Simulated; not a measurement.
# NaCuBr3 in the perovskite structure: parallel and opposed starts

Several magnetic starts are tried on NaCuBr3 in the perovskite structure.

Method: PBE with U = 6.3 eV on Cu d, ortho-atomic projectors; plane waves, U on orthogonalised atomic orbitals unless named otherwise, collinear spin, no spin–orbit coupling.

## 1. Starting point

It takes space group Pm-3m (No. 221, cubic). Conventional cell: a = 5.031 Å, b = 5.031 Å, c = 5.031 Å, α = 90.00°, β = 90.00°, γ = 90.00°. Nearest to Na lie 12 Br at 3.56 Å. Nearest to Cu lie 6 Br at 2.52 Å. Br has 2 Cu at 2.52 Å and 4 Na at 3.56 Å nearest. perovskite prototype, lattice guessed from radii. Farther neighbours and most contacts between anions are not listed.

This cell was built for the study (perovskite prototype, lattice guessed from radii), not taken from an experiment; the compound need not form in this structure.

The cell was relaxed beforehand under PBEsol with U = 5.4 eV on Cu d, ortho-atomic projectors, from parallel moments.

## 2. Which atoms carry moments

One run in the crystal's own cell, under PBE with U = 6.3 eV on Cu d, ortho-atomic projectors, shows which elements keep a moment. Transition or f elements with 0.3 μB or more enter the spin model; moments induced on other atoms do not.

Input file input.yaml:

```yaml
crystal:
  lattice:
    - [5.031324631, 0.0, 0.0]
    - [0.0, 5.031324631, 0.0]
    - [0.0, 0.0, 5.031324631]
  atoms:
    - { symbol: Na, position: [0.5, 0.5, 0.5] }
    - { symbol: Cu, position: [0.0, 0.0, 0.0], spin: 1.0 }
    - { symbol: Br, position: [0.5, 0.0, 0.0] }
    - { symbol: Br, position: [0.0, 0.5, 0.0] }
    - { symbol: Br, position: [0.0, 0.0, 0.5] }
magnetization:
  spin_polarized: true
kpoints:
  mp_grid: { grid: [5, 5, 5] }
hamiltonian:
  xc: pbe
  hubbard:
    sites: [{ species: Cu, l: d, u_eff: 6.3 }]
    projectors: ortho-atomic
scf:
  occupations: { method: fermi_dirac, width: 0.05 }
output:
  eigenvalues: true
```

Launch:

```bash
$ dft run input.yaml --threads 4 --pin off --max-ram 8192MiB --backend cpu --events-out ev --progress --plain --runs-dir out
```

Numbers of over 12 decimals in the logs are rounded to 6 here.

What it wrote:

```text
Engine: dft, aarch64-unknown-linux-gnu
Pseudopotentials: kind: paw
Pseudopotential: Na, paw, valence charge 9, recommended cutoff 420 eV (normal), Na.paw
Pseudopotential: Cu, paw, valence charge 19, recommended cutoff 420 eV (normal), Cu.paw
Pseudopotential: Br, paw, valence charge 7, recommended cutoff 420 eV (normal), Br.paw
Functional definition: PBE
  parameter kappa = 0.804
  parameter beta = 0.066725
  exchange = pbe_x(kappa = kappa, mu = beta*pi^2/3)
  correlation = pbe_c(beta = beta)
Crystal: 5 atoms, lattice volume = 127.364 Å³
Basis set: ecut = 420 eV, 2517 PW (Γ)
Bands: 30, of which v1, the nominal top of the filled ones, is band 25 counted from 1 (24 counted from 0)
Symmetry: 48 space group operations
Space group: Pm-3m (ITA 221), of the structure as read, at distance tolerance 5.0e-5 Å
Magnetic group: BNS 221.92 (UNI 1594), of the structure as read, at distance tolerance 5.0e-5 Å
k-points: 10 of 125
Non-local potential: Na, projectors of the file, l = 0: 3, l = 1: 2, l = 2: 1
Non-local potential: Cu, projectors of the file, l = 0: 3, l = 1: 2, l = 2: 3, l = 3: 1
Non-local potential: Br, projectors of the file, l = 0: 2, l = 1: 2, l = 2: 2
PAW form: soft (Blöchl's): semilocal exchange-correlation on the pseudo side does not see the compensation charge
PAW one-centre angular grid: Na, 110 points (default); XC on 64 Gauss nodes
PAW one-centre angular grid: Cu, 590 points (default); XC on 64 Gauss nodes
PAW one-centre angular grid: Br, 110 points (default); XC on 64 Gauss nodes
Initial density: superposition of atomic densities (chi_scale 0.1, normalization cell, long waves kept (reshape's long-wave potential 0.01 eV rms))
Starting moments: Σ|m| = 1 μB on 1 of 5 sites
Initial wavefunctions: pseudopotential atomic-orbital guess
Functional: x = pbe(κ = 0.804, μ = 0.219515), c = pbe(β = 0.066725)
SCF iter   1: F=—  HF=-16464.976204 eV  |F-HF|=—  |Δ(HF+E_count)|=         —  Δρ=7.26e-2 (↑2.23e-2 ↓7.26e-2)  dr2=5.12e0  dr2_m=1.91e0  M=0.069 μB ∫|m|=0.140 μB  β_m=0.30  ethr=3.10e-3  ⟨swp⟩=7.4  Hψ=2777  notcnv=0
preconditioner: auto → Kerker (q_TF=auto, 2.327 Å⁻¹)  [metal: Δε(μ)=0.080 eV  Ē_g=10.812 eV  σ=0.050 eV  W_gap=0.38  n_scr=26 (ndim 8)  ℏωp=18.9 eV  f_vac=0.005  D(μ)=3.13/eV (n_scr^D=18)]
spin=Collinear: Kerker preconditioning applied to the charge; magnetization (m = ρ↑ − ρ↓) channel mixes plain (no charge-response kernel on spin).
SCF iter   2: F=—  HF=-16463.957342 eV  |F-HF|=—  |Δ(HF+E_count)|=    1.02e0  Δρ=3.50e-2 (↑2.75e-2 ↓3.50e-2)  dr2=1.08e0  dr2_m=9.26e-1  M=0.042 μB ∫|m|=0.096 μB  β_m=0.30  ethr=3.10e-3  ⟨swp⟩=2.1  Hψ=1332  notcnv=0  defer=20
[...]
iter 15 did not close the SCF: its close was put off for a magnetic moment that had not settled (scf_convergence_deferred on its scf_iter line)
SCF iter  15: F=-16463.671139 eV  HF=-16463.671139 eV  |F-HF|=4.71e-9  |Δ(HF+E_count)|=   2.76e-9  Δρ=1.41e-6 (↑1.41e-6 ↓1.32e-6)  dr2=6.18e-9  dr2_m=4.61e-10  M=0.000 μB ∫|m|=0.000 μB  β_m=0.95  ethr=4.84e-11  ⟨swp⟩=1.1  Hψ=1443  notcnv=0
SCF iter  16: F=-16463.671139 eV  HF=-16463.671139 eV  |F-HF|=1.02e-10  |Δ(HF+E_count)|=  8.37e-11  Δρ=4.02e-7 (↑4.02e-7 ↓7.21e-8)  dr2=2.53e-10  dr2_m=3.80e-11  M=-0.000 μB ∫|m|=0.000 μB  ethr=1.26e-11  ⟨swp⟩=1.0  Hψ=1486  notcnv=0
SCF 1 converged in 16 iterations: F = -16463.671139 eV  dr2 = 2.53e-10
[...]
WARN: the starting moments were not kept: the SCF closed with an absolute magnetisation of 3.9e-6 μB, where they sum to 1 μB in size (1 site). That is at most 0.1 of that sum. Measured as dr2_m measures the in/out step, that magnetisation stands 1.2e-11 eV from none, at or under the dr2_threshold of 1.0e-7 eV: it is no larger than a step whose dr2_m would equal this threshold. The system may hold no moment; this SCF  [...]
SCF converged after 16 iterations
Magnetization: -0.0000 μB (24.5000 up, 24.5000 down)
Absolute magnetization: 0.0000 μB (∫|ρ↑−ρ↓|, with the PAW one-centre terms)
Spin contamination: 0.0000 ħ² per cell (⟨S²⟩ above its minimum at these occupations)
Per-site moments (μB) at R_I (Å): [(-4.614921130915719e-8, 1.467545), (-1.8403562692065016e-6, 1.037711), (-3.4067086143468056e-8, 1.037711), (-3.4067086509608966e-8, 1.037711), (-3.406708608851948e-8, 1.037711)]
Free energy (F): -16463.671139 eV
Harris-Foulkes:  -16463.671139 eV  (|F-HF|=1.02e-10)
Internal energy: -16463.644233 eV  (E = F + TS)
E sigma→0 (E₀):  -16463.657686 eV
Entropy (-TS):   -0.026906 eV (-5.381 meV/atom)
Fermi energy:    3.704439 eV
--- Per-component energies (eV) ---
  E_band       = -840.880393
  E_kinetic    = 821.606106
  E_local      = -8587.105658  (includes V_loc(G=0)·N_el)
  E_nonlocal   = 729.195512
  E_hartree    = 3623.024659
  E_xc         = -919.828538
  E_vxc        = -473.618169  (∫ρ·V_xc dr)
  E_hubbard    = 0.703639  (on-site DFT+U / exact-exchange correction)
  E_vhub       = -29.349251  (the Hubbard potential's part of the band-sum identity)
  E_paw        = -8677.610639  (= ΣΔE_a)
  E_vpaw       = -547.656967  (= ΣTr[D̂ρ^β])
  E_aug_tail   = 0.000213  (compensation charges beyond the density's cutoff)
  E_ewald      = -3453.629527
  E_smearing   = -0.026906  (= −TS)
  E_closure    = -0.000000  (closes the sum)
  Σ components = -16463.671139   (vs F -16463.671139, Δ=0.00e0)
--- Band table (eV; the first three rows and the last of 20) ---
  k-point 0 ↑: bands = [... 21 lower, 2.7278, 3.1720, 3.1720, 3.1720, 6.1156, 7.1090, 10.7315, 10.7315, ... 1 higher]
  k-point 1 ↑: bands = [... 21 lower, 2.6929, 2.7417, 3.1017, 3.1017, 6.8193, 7.8069, 10.6697, 11.3290, ... 1 higher]
  k-point 2 ↑: bands = [... 21 lower, 2.5902, 2.5902, 3.0266, 3.0266, 8.3377, 9.2591, 9.9123, 11.9870, ... 1 higher]
  k-point 9 ↓: bands = [... 21 lower, 3.5043, 3.6365, 4.3128, 4.3128, 7.8801, 9.9095, 10.7730, 10.7730, ... 1 higher]
Occupation matrices written to <dir>
```

Run time: 2.5 s. Hardware: 4 threads of Arm Neoverse V1, shared host; peak memory 0.43 GiB; 8.8 s of CPU time.

In the SCF lines HF is the Harris–Foulkes energy and dr2 the Hartree energy of the density residual, in eV; the loop may stop once dr2 is under the threshold and the program's other checks hold. Hψ counts applications of the Hamiltonian.

No atom keeps a moment above 0.05 μB.

The run ends non-magnetic; no element reaches 0.3 μB.

## 3. Parallel start

The parallel start is run again with a narrower occupation width, which is kinder to small moments.

input.yaml, as its differences from that of step 2:

```diff
@@ -21,3 +21,3 @@
 scf:
-  occupations: { method: fermi_dirac, width: 0.05 }
+  occupations: { method: fermi_dirac, width: 0.04 }
 output:
```

What it wrote:

```text
[...]
Crystal: 5 atoms, lattice volume = 127.364 Å³
Basis set: ecut = 420 eV, 2517 PW (Γ)
Bands: 30, of which v1, the nominal top of the filled ones, is band 25 counted from 1 (24 counted from 0)
[... 1 set-up line left out ...]
[...]
k-points: 10 of 125
[...]
Starting moments: Σ|m| = 1 μB on 1 of 5 sites
[...]
SCF iter   1: F=—  HF=-16464.971502 eV  |F-HF|=—  |Δ(HF+E_count)|=         —  Δρ=7.26e-2 (↑2.24e-2 ↓7.26e-2)  dr2=5.11e0  dr2_m=1.92e0  M=0.053 μB ∫|m|=0.140 μB  β_m=0.30  ethr=3.10e-3  ⟨swp⟩=7.4  Hψ=2787  notcnv=0
[...]
SCF iter  17: F=-16463.665878 eV  HF=-16463.665878 eV  |F-HF|=7.28e-12  |Δ(HF+E_count)|=  2.18e-11  Δρ=7.43e-8 (↑7.43e-8 ↓5.83e-8)  dr2=1.92e-11  dr2_m=2.03e-12  M=0.000 μB ∫|m|=0.000 μB  ethr=1.00e-12  ⟨swp⟩=1.1  Hψ=1708  notcnv=0
SCF 1 converged in 17 iterations: F = -16463.665878 eV  dr2 = 1.92e-11
[...]
SCF converged after 17 iterations
Magnetization: 0.0000 μB (24.5000 up, 24.5000 down)
Absolute magnetization: 0.0000 μB (∫|ρ↑−ρ↓|, with the PAW one-centre terms)
[...]
Per-site moments (μB) at R_I (Å): [(-1.98290777397493e-8, 1.467545), (-2.7840326030885487e-7, 1.037711), (2.0116119786169155e-7, 1.037711), (2.01161197516151e-7, 1.037711), (2.0116119823828491e-7, 1.037711)]
Free energy (F): -16463.665878 eV
[...]
Internal energy: -16463.645368 eV  (E = F + TS)
E sigma→0 (E₀):  -16463.655623 eV
Entropy (-TS):   -0.020510 eV (-4.102 meV/atom)
Fermi energy:    3.682842 eV
[...]
--- Band table (eV; the first three rows and the last of 20) ---
  k-point 0 ↑: bands = [... 21 lower, 2.7281, 3.1720, 3.1720, 3.1720, 6.1143, 7.1093, 10.7319, 10.7319, ... 1 higher]
  k-point 1 ↑: bands = [... 21 lower, 2.6930, 2.7413, 3.1016, 3.1016, 6.8184, 7.8069, 10.6701, 11.3294, ... 1 higher]
  k-point 2 ↑: bands = [... 21 lower, 2.5900, 2.5900, 3.0267, 3.0267, 8.3374, 9.2585, 9.9126, 11.9873, ... 1 higher]
  k-point 9 ↓: bands = [... 21 lower, 3.5045, 3.6367, 4.3115, 4.3115, 7.8804, 9.9087, 10.7724, 10.7724, ... 1 higher]
Occupation matrices written to <dir>
```

Wall time 2.5 s (4 threads); peak memory 0.43 GiB.

No atom keeps a moment above 0.05 μB.

The run ends non-magnetic.

## 4. Compensated q=(0,0,1/2) +− start

Some crystals lose a parallel moment but keep an opposed one, so this pattern is tried.

input.yaml, the sections that differ from step 3:

```yaml
crystal:
  lattice:
    - [5.031324631, 0.0, 0.0]
    - [0.0, 5.031324631, 0.0]
    - [0.0, 0.0, 10.062649262]
  atoms:
    - { symbol: Na, position: [0.5, 0.5, 0.25] }
    - { symbol: Na, position: [0.5, 0.5, 0.75] }
    - { symbol: Cu, position: [0.0, 0.0, 0.0], spin: 1.0 }
    - { symbol: Cu, position: [0.0, 0.0, 0.5], spin: -1.0 }
    - { symbol: Br, position: [0.5, 0.0, 0.0] }
    - { symbol: Br, position: [0.5, 0.0, 0.5] }
    - { symbol: Br, position: [0.0, 0.5, 0.0] }
    - { symbol: Br, position: [0.0, 0.5, 0.5] }
    - { symbol: Br, position: [0.0, 0.0, 0.25] }
    - { symbol: Br, position: [0.0, 0.0, 0.75] }
kpoints:
  mp_grid: { grid: [5, 5, 3] }
output:
  eigenvalues: true
  write_density: true
  write_potential: true
  elf: true
  volumetric_format: npy
# magnetization, hamiltonian, scf: as in step 3
```

What it wrote:

```text
[...]
Crystal: 10 atoms, lattice volume = 254.728 Å³
Basis set: ecut = 420 eV, 5013 PW (Γ)
Bands: 60, of which v1, the nominal top of the filled ones, is band 49 counted from 1 (48 counted from 0)
Symmetry: 16 space group operations
[...]
k-points: 12 of 75
[...]
Starting moments: Σ|m| = 2 μB on 2 of 10 sites
[...]
k-point 0 ↑: bands = [... 45 lower, 3.0426, 3.0426, 3.1597, 3.1766, 3.1766, 6.0965, 7.1130, 9.0954, ... 7 higher]
  k-point 1 ↑: bands = [... 45 lower, 2.8346, 3.0625, 3.0625, 3.1291, 3.1291, 6.6049, 7.6079, 7.7791, ... 7 higher]
  k-point 2 ↑: bands = [... 45 lower, 2.9086, 3.0918, 3.0970, 3.1070, 3.5304, 6.8070, 7.8069, 9.2951, ... 7 higher]
  k-point 11 ↓: bands = [... 45 lower, 3.6006, 3.6220, 3.9787, 4.3271, 4.3486, 8.0568, 8.7625, 9.8592, ... 7 higher]
Occupation matrices written to <dir>
[key lines of the parts left out:]
SCF converged after 16 iterations
Magnetization: 0.0000 μB (49.0000 up, 49.0000 down)
Free energy (F): -32927.357006 eV
Fermi energy:    3.749314 eV
```

Wall time 6.4 s (4 threads); peak memory 0.85 GiB.

No atom keeps a moment above 0.05 μB.

The run ends non-magnetic.

## 5. Compensated q=(0,1/2,1/2) +− start

Some crystals lose a parallel moment but keep an opposed one, so this pattern is tried.

This run holds the same structure in another cell (b 5.031 → 10.063 Å, c 10.063 → 7.115 Å, α 90.0 → 45.0°).

input.yaml, the sections that differ from step 4:

```yaml
crystal:
  lattice:
    - [5.031324631, 0.0, 0.0]
    - [0.0, 10.062649262, 0.0]
    - [0.0, 5.031324631, 5.031324631]
  atoms:
    - { symbol: Na, position: [0.5, 0.0, 0.5] }
    - { symbol: Na, position: [0.5, 0.5, 0.5] }
    - { symbol: Cu, position: [0.0, 0.0, 0.0], spin: 1.0 }
    - { symbol: Cu, position: [0.0, 0.5, 0.0], spin: -1.0 }
    - { symbol: Br, position: [0.5, 0.0, 0.0] }
    - { symbol: Br, position: [0.5, 0.5, 0.0] }
    - { symbol: Br, position: [0.0, 0.25, 0.0] }
    - { symbol: Br, position: [0.0, 0.75, 0.0] }
    - { symbol: Br, position: [0.0, 0.75, 0.5] }
    - { symbol: Br, position: [0.0, 0.25, 0.5] }
kpoints:
  mp_grid: { grid: [5, 5, 5] }
output:
  eigenvalues: true
# magnetization, hamiltonian, scf: as in step 4
```

What it wrote:

```text
[...]
Crystal: 10 atoms, lattice volume = 254.728 Å³
Basis set: ecut = 420 eV, 5013 PW (Γ)
Bands: 60, of which v1, the nominal top of the filled ones, is band 49 counted from 1 (48 counted from 0)
[... 1 set-up line left out ...]
[...]
k-points: 18 of 125
[...]
Starting moments: Σ|m| = 2 μB on 2 of 10 sites
[...]
k-point 0 ↑: bands = [... 45 lower, 3.1682, 3.1682, 3.1757, 3.7294, 4.5955, 6.0918, 7.1147, 9.4174, ... 7 higher]
  k-point 1 ↑: bands = [... 45 lower, 2.7574, 3.1016, 3.1047, 3.4226, 4.0309, 6.8013, 7.8075, 9.3711, ... 7 higher]
  k-point 2 ↑: bands = [... 45 lower, 2.7903, 2.9854, 3.0298, 3.0340, 3.1413, 8.3316, 9.1822, 9.2221, ... 7 higher]
  k-point 17 ↓: bands = [... 45 lower, 3.4004, 3.4654, 3.6117, 3.7846, 4.0474, 8.4129, 8.7806, 9.4260, ... 7 higher]
Occupation matrices written to <dir>
[key lines of the parts left out:]
SCF converged after 17 iterations
Magnetization: 0.0000 μB (49.0000 up, 49.0000 down)
Free energy (F): -32927.322877 eV
Fermi energy:    3.816075 eV
```

Run time: 8.8 s. Hardware: 4 threads; peak memory 0.98 GiB.

No atom keeps a moment above 0.05 μB.

The run ends non-magnetic.

## 6. Results

- start “parallel +”: non-magnetic
- start “compensated q=(0,0,1/2) +−”: non-magnetic
- start “compensated q=(0,1/2,1/2) +−”: non-magnetic

**Reading.** NaCuBr3 in the perovskite structure keeps no moment at this level from any start that finished. In an undistorted cell degenerate orbitals stay equally filled, which can quench a moment that a distorted cell would keep. The cell was built from a prototype and relaxed; a distortion that needs a larger cell, or another structure that the compound may prefer, is not captured.

[Logs and program files are shortened in this print: banners, set-up blocks, solver, clock and traceback lines can be left out without a mark of their own.]

[Logs are printed without paths, hosts, clocks, repeated set-up lines and the standing remarks that a program may print on its own settings, such as how far it seeks lower states.]

[Hosts, paths, dates, database ids (printed as entryN), source tags and the programs' standing remarks are cut or masked in the printed files.]

[Where a cell is said to come from a database of computed structures, the database is the Materials Project.]
